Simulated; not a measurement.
# What other settings do to the phonons of AgSbSe3 (model cell, started as cubic perovskite with Sb in the octahedra)

Which inputs matter for the phonons of AgSbSe3 (model cell, started as cubic perovskite with Sb in the octahedra), and which break the run?

Main program and level: unnamed code; DFT PBEsol, scalar-relativistic, plane waves, PAW; PAW set soft_1.

This is a report of a sequence of runs, with most program output left out.

The structure was built from a prototype and need not be the compound's stable phase.

## Step 1: The structure

Symmetry: Pm-3m, No. 221, cubic system. The conventional cell has a = 5.222 Å, b = 5.222 Å, c = 5.222 Å, α = 90.00°, β = 90.00°, γ = 90.00°. Nearest to Ag lie 12 Se at 3.69 Å. Sb has 6 Se at 2.61 Å nearest. Nearest to Se lie 2 Sb at 2.61 Å. Farther neighbours and most contacts between anions are not listed.

## Step 2: Linear response at the zone centre

The cell comes from relaxations at this level that are not shown. The zone centre comes first: it holds the modes that light can see, as far as symmetry allows. No field response is asked, since the mesh shows no gap.

Contents of input.yaml:

```yaml
crystal:
  lattice:
    - [5.2222568262, 0.0, 0.0]
    - [0.0, 5.2222568262, 0.0]
    - [0.0, 0.0, 5.2222568262]
  atoms:
    - { symbol: Ag, position: [0.0, 0.0, 0.0] }
    - { symbol: Sb, position: [0.5, 0.5, 0.5] }
    - { symbol: Se, position: [0.5, 0.5, 0.0] }
    - { symbol: Se, position: [0.5, 0.0, 0.5] }
    - { symbol: Se, position: [0.0, 0.5, 0.5] }
kpoints:
  mp_grid: { grid: [8, 8, 8] }
hamiltonian:
  xc: pbesol
  pseudopotentials: { kind: paw, paw: { folder: soft_1 }, xc_functional: pbe }
scf:
  occupations: { method: methfessel_paxton, width: 0.2 }
output:
  eigenvalues: true
phonons:
  method: dfpt
```

The run is started by

```bash
$ dft run input.yaml --threads 4 --pin off --max-ram 16384MiB --backend cpu --events-out ev --progress --plain --runs-dir out
```

Elapsed: 2.1 min, on 4 threads of Arm Neoverse V1, shared host; peak memory 2.6 GiB.

Numbers from this step:

* volume per atom: 28.48 Å³
* gap on the k-mesh: 0 eV
* sum-rule residual before enforcement: 1.10e-4 eV/Å²
* point group: m-3m
* highest optical mode at the zone centre (no LO-TO term): 181.4 cm⁻¹
* lowest optical zone-centre mode: -97.5 cm⁻¹

Patterns of degenerate modes are one choice out of their space. The modes at Γ (shares of kinetic energy by element, %) (negative means imaginary):

```tsv
mode	frequency (cm⁻¹)	symmetry	Ag %	Sb %	Se %
1	-97.5	T1u	23	14	64
2	-97.5	T1u	23	14	64
3	-97.5	T1u	23	14	64
4	-76.0	T2u	0	0	100
5	-76.0	T2u	0	0	100
6	-76.0	T2u	0	0	100
7	-54.5	T1u	54	33	13
8	-54.5	T1u	54	33	13
9	-54.5	T1u	54	33	13
10	0.0	acoustic	23	26	51
11	0.0	acoustic	23	26	51
12	0.0	acoustic	23	26	51
13	181.4	T1u	0	27	73
14	181.4	T1u	0	27	73
15	181.4	T1u	0	27	73
```

Displacements in mode 2 (-97.5 cm⁻¹), the largest set to 1:
```
Ag1 -0.72  0.00  0.00
Sb2 -0.53  0.00  0.00
Se3  1.00  0.00  0.00
Se4  1.00  0.00  0.00
Se5 -0.19  0.00  0.00
```

Displacements in mode 15 (181.4 cm⁻¹), the largest set to 1:
```
Ag1  0.00  0.00  0.00
Sb2  0.00  0.03 -0.50
Se3  0.00  0.01  1.00
Se4  0.00 -0.05 -0.11
Se5  0.00  0.01 -0.11
```

Before it was imposed, the acoustic sum rule was missed by 1.1e-4 eV/Å². Small misses are needed for a sound result but don't prove that mesh and cutoff are converged. The lowest optical mode is imaginary, 97.5i cm⁻¹, so the energy falls along it.

## Step 3: Phonons on a q mesh

Stability and thermal properties need the whole zone. Linear response on a 2×2×2 q mesh gives force constants as far as a supercell of that size would.

Edit input.yaml of step 2 so:

```diff
@@ -22 +22,8 @@
   method: dfpt
+  qmesh: [2, 2, 2]
+  temperatures: { t_max: 1000, t_step: 50 }
+  qpath:
+    path:
+      - [[0.0, 0.0, 0.0], [0.0, 0.5, 0.0], [0.5, 0.5, 0.0], [0.0, 0.0, 0.0], [0.5, 0.5, 0.5], [0.0, 0.5, 0.0]]
+      - [[0.5, 0.5, 0.5], [0.5, 0.5, 0.0]]
+    npoints: 10
```

Wall time 10 min (4 threads); peak memory 2.3 GiB.

Numbers from this step:

| Property | Result |
| --- | --- |
| sum-rule residual before enforcement | 1.17e-4 eV/Å² |
| lowest frequency on the path | -106.5 cm⁻¹ |
| highest frequency on the path or at a solved wavevector | 208.3 cm⁻¹ |
| lowest mode on the q mesh (acoustic modes at Γ apart) | -106.5 cm⁻¹ |

Frequencies (cm⁻¹) solved at each irreducible wavevector; negative means imaginary. Frequencies by wavevector, by row:

```tsv
q in reciprocal lattice units	star	mode 1	mode 2	mode 3	mode 4	mode 13	mode 14	mode 15
0 0 0	1	-97.5	-97.5	-97.5	-76	181.4	181.4	181.4
0 0 -0.5	3	-104.1	-100.4	-92.1	-92.1	185.9	185.9	191.2
0 -0.5 -0.5	3	-106.5	-106.5	-89.5	-87.9	185	189.8	202.7
-0.5 -0.5 -0.5	1	-97.6	-97.6	-97.6	-93.4	190.6	190.6	208.3
```

Symmetry leaves 4 wavevectors to solve. The lowest mode among them, the acoustic zeros apart, lies at q = (0, -0.5, -0.5) and is imaginary, 106.5i cm⁻¹, so the energy falls along it.

## Step 4: Test: SCF threshold 1e-05 eV

The change under test: SCF threshold 1e-05 eV. Left out, the threshold of a response run is 1e-10 eV or tighter, since second derivatives need a tighter ground state than energies do; the typed value is looser. Against the base run the input also has a cap on SCF iterations.

Edit input.yaml of step 3 so:

```diff
@@ -18,2 +18,4 @@
   occupations: { method: methfessel_paxton, width: 0.2 }
+  max_iter: 70
+  convergence: { dr2_threshold: 1.0e-05 }
 output:
```

Run time: 7.5 min. Hardware: 4 threads; peak memory 2.3 GiB.

The run was cut off at the time limit after its SCF cycle had converged; no result of it is taken.

The program's message: “Warning:”

The fault put into the input: an SCF threshold too loose for phonons.

## Step 5: Test: a typed displacement of 0.08 Å

The change under test: a typed displacement of 0.08 Å. A short step drowns in force noise and a long one picks up anharmonic terms. Against the base run the input also has finite displacements, to which this key belongs, in place of linear response, in the unit cell.

input.yaml, the sections that differ from step 4:

```yaml
scf:
  occupations: { method: methfessel_paxton, width: 0.2 }
phonons:
  method: fd
  supercell: [1, 1, 1]
  amplitude: 0.08
# crystal, kpoints, hamiltonian, output: as in step 4
```

Run time: 3 min. Hardware: 4 threads; peak memory 1 GiB.

The run was cut off at the time limit after its SCF cycle had converged; no result of it is taken.

The program's message: “Warning:”

## Step 6: Results

* highest optical mode at the zone centre (no LO-TO term), base: 181 cm⁻¹
* lowest optical zone-centre mode, base: -97.5 cm⁻¹

**Reading.** With SCF threshold 1e-05 eV the run was stopped at its time limit after 451 s, which says nothing on the setting. With a typed displacement of 0.08 Å the run was stopped at its time limit after 180 s, which says nothing on the setting. The base run itself has imaginary modes: it ran to its end, but the structure is not a minimum. With no gap, or one that is small against the smearing, the frequencies hang on the k mesh and the smearing, most of all near Kohn anomalies. Spin-orbit coupling is left out, which can matter for the heavy elements here. The PAW files were made for PBE and serve the other functionals too. A phonon run warned that its eigensolver left some bands unconverged in a pass. The starting cell was built on a prototype and not taken from a measurement, so the phase need not exist. These are harmonic frequencies at zero temperature: anharmonic shifts, linewidths and thermal expansion are left out.

[Logs are printed without paths, hosts, clocks, repeated set-up lines and the standing remarks that a program may print on its own settings, such as how far it seeks lower states.]

[Hosts, paths, dates, database ids (printed as entryN), source tags and the programs' standing remarks are cut or masked in the printed files.]
